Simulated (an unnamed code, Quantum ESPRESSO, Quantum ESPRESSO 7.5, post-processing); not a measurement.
## 1T-SiSTe, 1 layer in an electric field

How does 1T-SiSTe, 1 layer respond to a gate-like field without added charge?

Program: Quantum ESPRESSO 7.5. Level of theory: plane-wave DFT, RPBE, GBRV ultrasoft pseudopotentials made under PBE (geometry and cross-check by the unnamed code with PAW datasets; geometry under PBE). Results are calculated unless marked as measured.

## Step 1: Set-up

The cell holds 3 atoms: 1 Te, 1 Si and 1 S. Its edges and angles: a = 3.361 Å, b = 3.361 Å, c = 19.305 Å, α = 90.0°, β = 90.0°, γ = 120.0°. It derives from SiSTe. Vacuum lies along c.

This sheet is a model structure: its symmetry is held, and its stability is not tested here.

## Step 2: Geometry from the unnamed code

A relaxation in the unnamed code fixes the structure of this slab for the runs on it.

The input, input.yaml:

```yaml
crystal:
  lattice:
    - [3.3612985, 0.0, 0.0]
    - [-1.68064925, 2.9109698907, 0.0]
    - [0.0, 0.0, 19.3047788486]
  atoms:
    - { symbol: Te, position: [0.6666666667, 0.3333333333, 0.4403054843] }
    - { symbol: Si, position: [0.0, 0.0, 0.5133626101] }
    - { symbol: S, position: [0.3333333333, 0.6666666667, 0.5596945157] }
kpoints:
  mp_grid: { grid: [12, 12, 1] }
hamiltonian:
  xc: pbe
scf:
  occupations: { method: fermi_dirac, width: 0.05 }
  convergence: { dr2_threshold: 1.0e-08 }
efield:
  axis: 3
  dipole_correction: true
  ramp_position: 0.97
  ramp_width: 0.04
relax:
  f_tol: 0.01
  cell: { fix: [c, alpha, beta] }
output:
  write_potential: true
  write_density: true
  volumetric_format: npy
```

Run with:

```bash
> dft run input.yaml --threads 4 --pin off --max-ram 8192MiB --backend cpu --events-out ev --progress --plain --runs-dir out
```

Then come: self-consistent run: no field; electrostatic potential; band structure: no field; SCF with pw.x: field 0.1 V/Å; potential by pp.x; SCF with pw.x: field 0.2 V/Å; bands along a path: field 0.2 V/Å; ground state: field -0.2 V/Å; bands along a path: field -0.2 V/Å; valence density; charge moved by a field of 0.2 V/Å; polarisability from the dipole between 0 and 0.1 V/A; dipole against field; cross-check with the unnamed code: field 0.1 V/Å; the same in the unnamed code: field -0.1 V/Å; dipole against field, the unnamed code; self-consistent run, with smearing = gaussian and degauss = 0.002; worked from the printed numbers. Settings of the main run: tefield on, dipfield on, cutoff 40 Ry, input dft RPBE, smearing, fd smearing, smearing width 0.004 Ry, edir 3, emaxpos 0.97, eopreg 0.04, eamp 0 Hartree a.u., SCF threshold 1.00e-9 Ry, gbrv-pbe-1.5 potentials, 12×12×1 k-mesh, mpi ranks 4, pools 4, omp threads 1.

Before running: what should come out for the polarisability along the normal, a cell; and sheet polarisability 4πα/A?

The sheet answers a field with a polarisability of 4.58 Å³ a cell, or 4πα/A = 5.34 Å (RPBE, GBRV ultrasoft (made under PBE)). In pw.x the dipole follows the field linearly over the range tried. A perfect conductor 5.34 Å thick would screen alike; the outer atoms lie 3.02 Å apart. At 0.1 V/Å the sheet takes 0.534 eV off the potential drop.

```
polarisability along the normal, a cell : 4.58 Å³
sheet polarisability 4πα/A              : 5.34 Å
dipole without a field                  : -0.0415 e·Å
gap along the path at 0 V/Å             : none, the bands overlap
gap along the path at 0.2 V/Å           : none, the bands overlap
gap along the path at -0.2 V/Å          : none, the bands overlap
```

Quantum ESPRESSO and the unnamed code give 4.578 and 4.594 Å³ for the polarisability (pw.x from 0 and 0.1 V/Å, the unnamed code from ±0.1 V/Å, under PBE), which agree. The ions stay at their zero-field places, so this is the electrons' response alone. Without a field the sheet has no gap. Spin-orbit coupling is left out; depending on the atoms that carry the levels of interest, it can split and shift them by tens to hundreds of meV.

Measured cost of this study's runs, whether or not they are used above (SiTeS, 3 atoms), on shared hosts:

| program | run | level | k-mesh | cutoff | hardware | runs | wall time |
| --- | --- | --- | --- | --- | --- | --- | --- |
| unnamed code | cell relaxation | PBE | 12×12×1 | 420 eV | 4 threads of Arm Neoverse V2 | 1 | 12 s |
| unnamed code | SCF | PBE | 12×12×1 | 420 eV | 4 threads of Arm Neoverse V2 | 2 | 2.3 to 2.5 s each |

Each time is that of one step. Some steps read the files of earlier runs, which need not all be listed here.

[Logs are printed without paths, hosts, clocks, repeated set-up lines and the standing remarks that a program may print on its own settings, such as how far it seeks lower states.]

[Hosts, paths, dates, database ids (printed as entryN), source tags and the programs' standing remarks are cut or masked in the printed files.]

[Maps of the electrostatic potential energy from the unnamed code leave out the sawtooth potential of an applied field or a dipole correction, so their vacuum need not be flat; planar profiles and work functions include it.]
